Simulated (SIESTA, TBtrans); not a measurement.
# Green-function transport: 1 layer of Ag in Al(111), on the host's in-plane sites (partly relaxed at zero bias, lead layers held), first of a series, part 2 of 3

How does the conductance change along a series of junctions, the first being 1 layer of Ag in Al(111), on the host's in-plane sites (partly relaxed at zero bias, lead layers held)? The current runs along the third cell vector; the first and last atoms are layers of the leads.

SIESTA 5.4.2 and TBtrans 5.4.2; PBE, numerical atomic orbitals (DZP), PseudoDojo norm-conserving files converted to PSML; Green functions with half-infinite leads (the session's first sound run).

So far. Step 2 (Relaxation with the leads held): The path lists 4 of the run's 5 geometries; the energy of the last one is missing from the table. From the first geometry to the last the energy changes by -0.0322 eV. Step 3 (Bulk run of the lead): SIESTA lists orbital radii in bohr. The longest on the lead's atoms, 7.97 bohr, is 4.22 Å, so two such orbitals overlap up to 8.43 Å; the nearest atoms of layers two apart are 9.47 Å apart.

**4. Self-consistent junction, 0 V, case layers 1**

This step: PBE, numerical atomic orbitals (DZP), PseudoDojo norm-conserving files converted to PSML; periodic run of the junction (SIESTA 5.4.2).

System of this step: 1 layer of Ag in Al(111), on the host's in-plane sites as built, then relaxed. The cell holds 15 atoms: 14 Al and 1 Ag. Cell: a = 2.857 Å, b = 2.857 Å, c = 35.183 Å, α = 90.0°, β = 90.0°, γ = 60.0°. Regions: left electrode layer, 3 atoms (3 Al); scattering region, 9 atoms (8 Al and 1 Ag); right electrode layer, 3 atoms (3 Al). The structure's axis is c.

The junction runs as a periodic cell, and its Hamiltonian is saved for the transmission.

DEV.fdf reads:

```
SystemLabel DEV
NumberOfAtoms 15
NumberOfSpecies 2
%block ChemicalSpeciesLabel
  1 13 Al
  2 47 Ag
%endblock ChemicalSpeciesLabel
LatticeConstant 1.0 Ang
%block LatticeVectors
  2.856711 0.000000 0.000000
  1.428356 2.473985 0.000000
  0.000000 0.000000 35.183187
%endblock LatticeVectors
AtomicCoordinatesFormat Ang
%block AtomicCoordinatesAndAtomicSpecies
  0.000000 0.000000 1.166248 1
  1.428356 0.824662 3.498743 1
  2.856711 1.649323 5.831238 1
  -0.000001 -0.000000 8.196353 1
  1.428355 0.824662 10.559310 1
  2.856718 1.649327 12.908441 1
  0.000000 0.000000 15.258289 2
  1.428349 0.824658 17.609922 1
  2.856712 1.649323 19.958695 1
  0.000001 0.000000 22.331976 1
  1.428355 0.824661 24.697843 1
  2.856711 1.649323 27.017684 1
  0.000000 0.000000 29.351949 1
  1.428356 0.824662 31.684444 1
  2.856711 1.649323 34.016939 1
%endblock AtomicCoordinatesAndAtomicSpecies
XC.Functional GGA
XC.Authors PBE
PAO.BasisSize DZP
PAO.EnergyShift 0.01 Ry
PAO.SplitNorm 0.15
Mesh.Cutoff 300 Ry
ElectronicTemperature 300 K
Spin non-polarized
MaxSCFIterations 200
SCF.MustConverge true
SCF.DM.Tolerance 0.0001
SCF.H.Tolerance 0.001 eV
SCF.Mixer.Method Pulay
SCF.Mixer.Weight 0.05
SCF.Mixer.History 10
WriteMullikenPop 1
%block kgrid.MonkhorstPack
  10 0 0 0.0
  0 10 0 0.0
  0 0 2 0.0
%endblock kgrid.MonkhorstPack
%block TS.Elecs
  Left
  Right
%endblock TS.Elecs
%block TS.Elec.Left
  HS ELEC.TSHS
  DM-init bulk
  chemical-potential Left
  semi-inf-direction -A3
  electrode-position 1
  bulk true
  Eta 0.0001 eV
  Out-of-core true
  tbt.Out-of-core false
%endblock TS.Elec.Left
%block TS.Elec.Right
  HS ELEC.TSHS
  DM-init bulk
  chemical-potential Right
  semi-inf-direction +A3
  electrode-position end -1
  bulk true
  Eta 0.0001 eV
  Out-of-core true
  tbt.Out-of-core false
%endblock TS.Elec.Right
%block TS.ChemPots
  Left
  Right
%endblock TS.ChemPots
%block TS.ChemPot.Left
  mu V/2
  contour.eq
    begin
      C-Left
      T-Left
    end
%endblock TS.ChemPot.Left
%block TS.Contour.C-Left
  part circle
  from -110.0 eV + V/2 to -10 kT + V/2
  points 40
  method g-legendre
%endblock TS.Contour.C-Left
%block TS.Contour.T-Left
  part tail
  from prev to inf
  points 10
  method g-fermi
%endblock TS.Contour.T-Left
%block TS.ChemPot.Right
  mu -V/2
  contour.eq
    begin
      C-Right
      T-Right
    end
%endblock TS.ChemPot.Right
%block TS.Contour.C-Right
  part circle
  from -110.0 eV - V/2 to -10 kT - V/2
  points 40
  method g-legendre
%endblock TS.Contour.C-Right
%block TS.Contour.T-Right
  part tail
  from prev to inf
  points 10
  method g-fermi
%endblock TS.Contour.T-Right
TS.Elecs.Neglect.Principal true
TS.Contours.Eq.Pole 2.5 eV
%block TS.Contours.nEq
  neq
%endblock TS.Contours.nEq
%block TS.Contour.nEq.neq
  part line
  from -|V|/2 - 5 kT to |V|/2 + 5 kT
  delta 0.02 eV
  method mid-rule
%endblock TS.Contour.nEq.neq
Diag.ParallelOverK true
SaveElectrostaticPotential true
DM.UseSaveDM true
SolutionMethod diagon
TS.HS.Save true
```

Launch:

```console
OMP_NUM_THREADS=1 mpirun -n 8 siesta DEV.fdf > s0.scf0.out
```

Log:

```text
[set-up: chosen lines alone; mixer, timer, moment and ruler lines and repeats of a warning are left out throughout]
                           *  WELCOME TO SIESTA  *
reinit: Reading from file DEV.fdf
reinit: System Label: DEV
Semicore shell(s) with  8 electrons included in the valence for Ag
# WARNING: This information might be incomplete!
siesta: System type = bulk
initatomlists: Number of atoms, orbitals, and projectors:     15   201   270
redata: Spin configuration                          = none
redata: Mesh Cutoff                                 =   300.0000 Ry
redata: Max. number of SCF Iter                     =      200
Total number of electrons:    61.000000
siesta: k-grid: Number of k-points = 116
Attempting to read DM from file... Failed...
InitMesh: MESH = 30 x 30 x 384 = 345600
InitMesh: Mesh cutoff (required, used) =   300.000   329.226 Ry
[...]
iscf     Eharris(eV)        E_KS(eV)     FreeEng(eV)     dDmax    Ef(eV) dHmax(eV)
   scf:    1    -1645.711409    -3964.819253    -3964.837040  1.595229 -3.741806425.833185
   scf:    2    75382.806938    18896.560356    18896.553567  6.510255 -5.894352**********
   scf:    3    -9561.421528    -4722.205891    -4722.219211  6.402570 -4.287120210.610704
   scf:    4    -5217.229164    -5044.620324    -5044.632926  0.307225 -4.211220 80.299120
   scf:    5    -5114.649737    -5088.856174    -5088.865876  0.060564 -4.237005 33.244678
   scf:    6    -5093.248184    -5097.569782    -5097.584743  0.083701 -4.256893 11.453753
   scf:    7    -5097.118688    -5097.530702    -5097.545817  0.010908 -4.262795 14.161009
   scf:    8    -5096.813487    -5098.455358    -5098.469426  0.098357 -4.277004  7.292380
   scf:    9    -5099.075081    -5098.874723    -5098.889114  0.011856 -4.282849  2.340685
   scf:   10    -5095.032627    -5097.776024    -5097.791116  0.044183 -4.313601 12.196181
   scf:   11    -5099.373798    -5098.906011    -5098.920589  0.014031 -4.307455  3.098980
   scf:   12    -5098.976332    -5098.944375    -5098.958893  0.002358 -4.306078  2.290093
   scf:   13    -5099.008354    -5098.990576    -5099.004961  0.015125 -4.314378  0.537784
   scf:   14    -5098.830906    -5098.946900    -5098.961042  0.003874 -4.315853  2.151049
   scf:   15    -5098.994698    -5098.994474    -5099.008872  0.002680 -4.320788  0.149402
   scf:   16    -5098.994983    -5098.994824    -5099.009236  0.000697 -4.321783  0.035883
   scf:   17    -5098.994975    -5098.994904    -5099.009330  0.000631 -4.322702  0.015939
   scf:   18    -5098.995166    -5098.995048    -5099.009520  0.002043 -4.325608  0.015693
   scf:   19    -5098.995081    -5098.995065    -5099.009547  0.000421 -4.326147  0.011257
   scf:   20    -5098.995092    -5098.995081    -5099.009578  0.000675 -4.326975  0.005067
   scf:   21    -5098.995084    -5098.995083    -5099.009585  0.000300 -4.327392  0.006321
   scf:   22    -5098.995086    -5098.995085    -5099.009592  0.000408 -4.328028  0.004741
   scf:   23    -5098.995085    -5098.995085    -5099.009593  0.000128 -4.328225  0.004527
   scf:   24    -5098.995089    -5098.995088    -5099.009596  0.000201 -4.328448  0.001779
   scf:   25    -5098.995089    -5098.995088    -5099.009596  0.000058 -4.328476  0.001394
   scf:   26    -5098.995092    -5098.995090    -5099.009596  0.000087 -4.328473  0.000635
SCF Convergence by DM+H criterion
max |DM_out - DM_in|         :     0.0000867543
max |H_out - H_in|      (eV) :     0.0006353118
SCF cycle converged after 26 iterations
[...]
siesta: E_KS(eV) =            -5098.9951
[...]
Max    0.096241    constrained
[...]
siesta: Final energy (eV):
siesta:  Band Struct. =   -1035.609499
siesta:       Kinetic =    1759.910528
siesta:       Hartree =    9681.932176
siesta:         Edftu =       0.000000
siesta:       Eso     =       0.000000
siesta:    Ext. field =       0.000000
siesta:         Exch. =    -946.832836
siesta:         Corr. =     -95.132686
siesta:     Bulk bias =       0.000000
siesta:   Exch.-corr. =   -1041.965522
siesta:  Ion-electron =  -21219.633683
siesta:       Ion-ion =    5720.761410
siesta:       Ekinion =       0.000000
siesta: D3 dispersion =       0.000000
siesta:         Total =   -5098.995090
siesta:         Fermi =      -4.328473
siesta: Atomic forces (eV/Ang):
siesta:      1    0.000000    0.000000   -0.011788
siesta:      2   -0.000001   -0.000001    0.035339
siesta:      3    0.000000    0.000001    0.057683
siesta:      4    0.000001    0.000000   -0.012335
siesta:      5    0.000002    0.000001    0.059432
siesta:      6    0.000000    0.000001    0.075883
siesta:      7   -0.000000   -0.000000    0.004637
siesta:      8    0.000005    0.000002   -0.078705
siesta:      9   -0.000002   -0.000001   -0.031314
siesta:     10   -0.000001   -0.000001   -0.010006
siesta:     11    0.000001    0.000000   -0.096241
siesta:     12    0.000000    0.000000    0.003957
siesta:     13   -0.000000   -0.000000    0.006308
siesta:     14   -0.000000   -0.000000    0.037083
siesta:     15    0.000000    0.000000   -0.038090
siesta: ----------------------------------------
siesta:    Tot    0.000005    0.000003    0.001842
[...]
WARNING: BASIS_ENTHALPY and BASIS_HARRIS_ENTHALPY files are deprecated. They will be removed in future releases.
[...]
Mulliken Atomic Populations:
Atom #   charge [q] valence [e]  Species
     1     0.000601    2.999399  Al
     2     0.005139    2.994861  Al
     3     0.002784    2.997216  Al
     4     0.011831    2.988169  Al
     5     0.007365    2.992635  Al
     6    -0.161135    3.161135  Al
     7     0.265794   18.734206  Ag
     8    -0.159158    3.159158  Al
     9     0.006177    2.993823  Al
    10     0.009272    2.990728  Al
    11     0.005173    2.994827  Al
    12     0.006963    2.993037  Al
    13    -0.000937    3.000937  Al
    14     0.000044    2.999956  Al
    15     0.000088    2.999912  Al
--------------------
 Total    -0.000000
[...]
Job completed
Job completed
```

The job ended after 53 s (8 MPI ranks of Arm Neoverse V2, shared host; peak memory 2 GiB).

Numbers from this step:

```
free energy  : -5099.0096 eV
Fermi energy : -4.328 eV
orbitals     : 201
lead step    : 0.009079 eV
```

This run is periodic; the leads' self-energies come in only at the next step. Counted from each run's Fermi level, the end layer's on-site energies lie 0.0091 eV from those of the bulk electrode, a small step on average.

**5. Transmission at zero bias, 15 atoms, case layers 1**

This step: PBE, numerical atomic orbitals (DZP), PseudoDojo norm-conserving files converted to PSML; Hamiltonian of the periodic cell between leads' self-energies (TBtrans 5.4.2).

T(E) comes from the Green function of the saved Hamiltonian with both leads attached, energy by energy.

TBT.fdf reads:

```
TS.Voltage 0 eV
TBT.HS DEV.TSHS
%block TBT.k
  18 0 0 0.0
  0 18 0 0.0
  0 0 1 0.0
%endblock TBT.k
%block TBT.Contour.line
  from -1.02 eV to 1.02 eV
  delta 0.04 eV
  method mid-rule
%endblock TBT.Contour.line
TBT.T.Bulk true
TBT.DOS.Gf true
TBT.T.Eig 0
TBT.Elecs.Eta 0.0001 eV
%include DEV.fdf
```

Launch:

```console
OMP_NUM_THREADS=1 mpirun -n 8 tbtrans TBT.fdf > s0.tbt0.out
```

Log:

```text
[set-up: chosen lines alone; mixer, timer, moment and ruler lines and repeats of a warning are left out throughout]
                           *  WELCOME TO TBtrans  *
reinit: Reading from file TBT.fdf
reinit: System Label: DEV
tbt: Number of transport k-points = 164
tbt: Electronic temperature (reference)             =  300.0000 K
tbt: No applied bias
tbt:           >> Electrodes <<
tbt: >> Left
tbt:   Chemical shift                               =    0.000000 eV
tbt:   Electronic temperature                       =  300.000000 K
tbt:   Electrode self-energy imaginary Eta          =  0.1000E-03 eV
tbt: >> Right
tbt:   Chemical shift                               =    0.000000 eV
tbt:   Electronic temperature                       =  300.000000 K
tbt:   Electrode self-energy imaginary Eta          =  0.1000E-03 eV
ts:              >> TBtrans contour <<
 Left principal cell is extending out with 384 elements:
    Atom 3 connects with atom 1
    Orbital 37 connects with orbital 11
    Hamiltonian value: |H(37,6368)|@R=2 =  0.108E-06 eV
    Overlap          :  S(37,6368)|@R=2 =   0.00
 Right principal cell is extending out with 384 elements:
    Atom 1 connects with atom 3
    Orbital 11 connects with orbital 37
    Hamiltonian value: |H(11,9826)|@R=-2 =  0.108E-06 eV
    Overlap          :  S(11,9826)|@R=-2 =   0.00
Region (9): [A]-device
  [ 4 -- 12 ]
  [ 1 -- 3 ]
  [ 4 -- 6 ]
  [ 13 -- 15 ]
  [ 9 -- 12 ]
Region (3): [TRI] device region
tbt: [memory] sum of electrode and sparse: 10.464 MB
tbt: Estimated file size of DEV.TBT.nc: 6.519 MB
[...]
Currents (ensure entire Fermi function window):
Left -> Right, V [V] / I [A]:  0.00000     V /  0.00000     A
Left -> Right, V [V] / P [W]:  0.00000     V /  0.00000     W
```

It took 15 s on 8 MPI ranks; peak memory 0.38 GiB.

This step gave:

```
transmission at the Fermi level : 0.8108
open channels of the lead       : 1.299
conductance                     : 0.8165 G₀
conductance per area            : 8.95e14 S/m²
```

One spin. The transmission by energy, zero at the Fermi level:

```csv
energy (eV),transmission
-1.000,0.860
-0.960,0.873
-0.880,0.889
-0.840,0.892
-0.800,0.887
-0.720,0.881
-0.680,0.878
-0.640,0.876
-0.560,0.871
-0.520,0.872
-0.440,0.843
-0.400,0.817
-0.360,0.811
-0.280,0.788
-0.240,0.776
-0.200,0.771
-0.120,0.824
-0.080,0.823
-0.040,0.826
0.000,0.811
0.040,0.807
0.080,0.825
0.120,0.857
0.160,0.886
0.200,0.879
0.240,0.873
0.280,0.873
0.360,0.867
0.400,0.855
0.440,0.868
0.520,0.896
0.560,0.926
0.640,0.902
0.680,0.889
0.720,0.852
0.800,0.884
0.840,0.894
0.880,0.896
0.960,0.896
1.000,0.902
```

At the mean Fermi level; k in fractions of b1, b2. Transmission by k, the first 40 of 164 rows:

```csv
k1,k2,weight,t
-0.4444,-3.44e-17,0.006173,0.8014
-0.3889,-4.56e-17,0.006173,0.9937
-0.3333,-1.55e-17,0.006173,0.9424
-0.2778,-2.67e-17,0.006173,0.9515
-0.2222,-1.72e-17,0.006173,0.9165
-0.1667,-7.73e-18,0.006173,0.8662
-0.1111,-8.60e-18,0.006173,0.8286
-0.05556,-4.30e-18,0.006173,0.8145
0,0,0.003086,0.8069
0.5,2.92e-17,0.003086,0.9401
-0.4444,0.05556,0.006173,0.8892
-0.3889,0.05556,0.006173,0.8828
-0.3333,0.05556,0.006173,0.9966
-0.2778,0.05556,0.006173,0.9532
-0.2222,0.05556,0.006173,0.94
-0.1667,0.05556,0.006173,0.8972
-0.1111,0.05556,0.006173,0.8447
-0.05556,0.05556,0.006173,0.8236
0,0.05556,0.006173,0.8145
0.05556,0.05556,0.006173,0.8145
0.1111,0.05556,0.006173,0.8237
0.1667,0.05556,0.006173,0.8447
0.2222,0.05556,0.006173,0.8972
0.2778,0.05556,0.006173,0.94
0.3333,0.05556,0.006173,0.953
0.3889,0.05556,0.006173,0.9966
0.4444,0.05556,0.006173,0.8828
0.5,0.05556,0.006173,0.8892
-0.4444,0.1111,0.006173,1.004
-0.3889,0.1111,0.006173,0.002129
-0.3333,0.1111,0.006173,0.9562
-0.2778,0.1111,0.006173,0.9305
-0.2222,0.1111,0.006173,0.9601
-0.1667,0.1111,0.006173,0.9317
-0.1111,0.1111,0.006173,0.8881
-0.05556,0.1111,0.006173,0.8447
0,0.1111,0.006173,0.8286
0.05556,0.1111,0.006173,0.8237
0.1111,0.1111,0.006173,0.8286
0.1667,0.1111,0.006173,0.8447
```

Mulliken DOS an atom, one spin over height of the atomic layer and energy from the Fermi level.

Values in states/eV, 22 rows by 9 columns, each cell a mean:
```
0.690 0.472 0.522 0.346 0.413 0.374 0.366 0.384 0.342
0.462 0.195 0.202 0.094 0.203 0.205 0.222 0.247 0.241
0.421 0.183 0.197 0.093 0.198 0.194 0.197 0.196 0.177
0.410 0.187 0.201 0.097 0.202 0.198 0.200 0.199 0.179
0.399 0.196 0.216 0.107 0.218 0.206 0.202 0.201 0.179
0.391 0.201 0.223 0.109 0.224 0.212 0.205 0.205 0.181
0.377 0.193 0.206 0.102 0.207 0.204 0.199 0.204 0.187
0.365 0.190 0.203 0.102 0.204 0.201 0.194 0.195 0.180
0.366 0.194 0.209 0.106 0.210 0.205 0.199 0.198 0.183
0.373 0.202 0.217 0.109 0.219 0.213 0.211 0.202 0.184
0.355 0.192 0.202 0.099 0.203 0.202 0.201 0.197 0.173
0.367 0.198 0.199 0.098 0.200 0.209 0.218 0.216 0.190
0.367 0.199 0.190 0.096 0.191 0.211 0.218 0.214 0.193
0.351 0.190 0.177 0.091 0.177 0.200 0.204 0.189 0.157
0.361 0.194 0.180 0.096 0.180 0.201 0.217 0.207 0.171
0.358 0.186 0.181 0.097 0.181 0.193 0.215 0.231 0.208
0.358 0.196 0.222 0.115 0.225 0.205 0.219 0.220 0.178
0.335 0.174 0.192 0.107 0.192 0.182 0.193 0.211 0.175
0.327 0.169 0.190 0.109 0.189 0.177 0.188 0.206 0.183
0.308 0.163 0.188 0.112 0.188 0.172 0.172 0.179 0.156
0.300 0.164 0.188 0.117 0.188 0.173 0.167 0.170 0.144
0.296 0.168 0.187 0.120 0.188 0.177 0.169 0.171 0.138
```
Columns: height of the atomic layer (Å) from 8.20 to 27.0; rows upwards: energy from the Fermi level (eV) from -1 to 1.

One spin. Open channels of the lead against energy, zero at the Fermi level:

```csv
energy (eV),open channels of the lead
-1.000,1.24
-0.920,1.21
-0.880,1.21
-0.800,1.24
-0.720,1.28
-0.640,1.24
-0.600,1.24
-0.520,1.24
-0.440,1.28
-0.360,1.24
-0.320,1.28
-0.240,1.28
-0.160,1.34
-0.120,1.37
-0.040,1.37
0.000,1.30
0.040,1.30
0.120,1.37
0.160,1.41
0.240,1.43
0.320,1.43
0.360,1.45
0.440,1.48
0.520,1.48
0.600,1.48
0.640,1.48
0.720,1.45
0.800,1.48
0.880,1.60
0.920,1.60
1.000,1.54
```

One spin; device region. Density of states, device against energy, zero at the Fermi level; read off at these points:

```csv
energy (eV),"density of states, device (states/eV)"
-1.000,1.62
-0.920,1.62
-0.800,1.62
-0.720,1.73
-0.600,1.76
-0.520,1.83
-0.480,2.12
-0.440,1.82
-0.320,1.81
-0.240,1.73
-0.160,1.79
-0.040,1.90
0.000,1.84
0.040,1.81
0.160,1.96
0.240,1.87
0.320,1.82
0.440,1.89
0.520,1.96
0.600,1.92
0.720,1.89
0.800,1.85
0.920,2.19
1.000,6.19
```

The conductance is 0.817 G0. By hand: With G0 = 2e²/h = 77.48 µS, G = 0.817 × 77.48 µS = 63.3 µS, a resistance of 15.8 kΩ a cell. Per area that is a resistance of 0.00112 Ω µm², or 0.431 fΩ m² once the contact resistance of the lead's 1.330 channels (thermal mean) is taken off.

**6. Self-consistent junction, 0 V, case layers 2**

This step: PBE, numerical atomic orbitals (DZP), PseudoDojo norm-conserving files converted to PSML; periodic run of the junction (SIESTA 5.4.2).

System of this step: 2 layers of Ag in Al(111), on the host's in-plane sites as built, then relaxed. The cell holds 15 atoms: 13 Al and 2 Ag. Cell: a = 2.857 Å, b = 2.857 Å, c = 35.379 Å, α = 90.0°, β = 90.0°, γ = 60.0°. Regions: left electrode layer, 3 atoms (3 Al); scattering region, 9 atoms (7 Al and 2 Ag); right electrode layer, 3 atoms (3 Al). The structure's axis is c.

Changed here: layers 2.

DEV.fdf: that of step 4 with these lines changed.

```diff
@@ -11,3 +11,3 @@
   1.428356 2.473985 0.000000
-  0.000000 0.000000 35.183187
+  0.000000 0.000000 35.378947
 %endblock LatticeVectors
@@ -18,14 +18,14 @@
   2.856711 1.649323 5.831238 1
-  -0.000001 -0.000000 8.196353 1
-  1.428355 0.824662 10.559310 1
-  2.856718 1.649327 12.908441 1
-  0.000000 0.000000 15.258289 2
-  1.428349 0.824658 17.609922 1
-  2.856712 1.649323 19.958695 1
-  0.000001 0.000000 22.331976 1
-  1.428355 0.824661 24.697843 1
-  2.856711 1.649323 27.017684 1
-  0.000000 0.000000 29.351949 1
-  1.428356 0.824662 31.684444 1
-  2.856711 1.649323 34.016939 1
+  -0.000001 -0.000000 8.223707 1
+  1.428353 0.824660 10.623403 1
+  2.856726 1.649332 12.960570 1
+  -0.000010 -0.000005 15.259059 2
+  1.428370 0.824673 17.788939 2
+  2.856696 1.649315 20.087112 1
+  -0.000000 0.000000 22.429102 1
+  1.428356 0.824662 24.834204 1
+  2.856714 1.649325 27.215304 1
+  0.000000 0.000000 29.547709 1
+  1.428356 0.824662 31.880204 1
+  2.856711 1.649323 34.212699 1
 %endblock AtomicCoordinatesAndAtomicSpecies
```

Launch:

```console
OMP_NUM_THREADS=1 mpirun -n 8 siesta DEV.fdf > s1.scf0.out
```

Log:

```text
[...]
initatomlists: Number of atoms, orbitals, and projectors:     15   207   270
siesta: k-grid: Number of k-points = 116
Attempting to read DM from file... Failed...
InitMesh: MESH = 30 x 30 x 384 = 345600
[...]
iscf     Eharris(eV)        E_KS(eV)     FreeEng(eV)     dDmax    Ef(eV) dHmax(eV)
[...]
scf:   24    -9253.223878    -9253.223877    -9253.240341  0.000543 -4.142114  0.009636
   scf:   25    -9253.223878    -9253.223878    -9253.240343  0.000060 -4.142199  0.002359
   scf:   26    -9253.223878    -9253.223878    -9253.240344  0.000097 -4.142261  0.001402
   scf:   27    -9253.223877    -9253.223877    -9253.240344  0.000056 -4.142269  0.000893
[...]
SCF Convergence by DM+H criterion
max |DM_out - DM_in|         :     0.0000557806
max |H_out - H_in|      (eV) :     0.0008933566
SCF cycle converged after 27 iterations
siesta:         Total =   -9253.223877
siesta:         Fermi =      -4.142269
Job completed
```

Elapsed: 54 s, on 8 MPI ranks; peak memory 2 GiB.

This step gave:

| Property | Result |
| --- | --- |
| free energy | -9253.2403 eV |
| Fermi energy | -4.142 eV |
| orbitals | 207 |
| lead step | 0.008748 eV |

Counted from each run's Fermi level, the end layer's on-site energies lie 0.0087 eV from those of the bulk electrode, a small step on average.

(Part 2 of 3 ends here.)

[Logs are printed without paths, hosts, clocks, repeated set-up lines and the standing remarks that a program may print on its own settings, such as how far it seeks lower states.]

[Hosts, paths, dates, database ids (printed as entryN), source tags and the programs' standing remarks are cut or masked in the printed files.]

[The hand estimate by Mott's formula is printed only where it lies within 25 % of the full integral.]
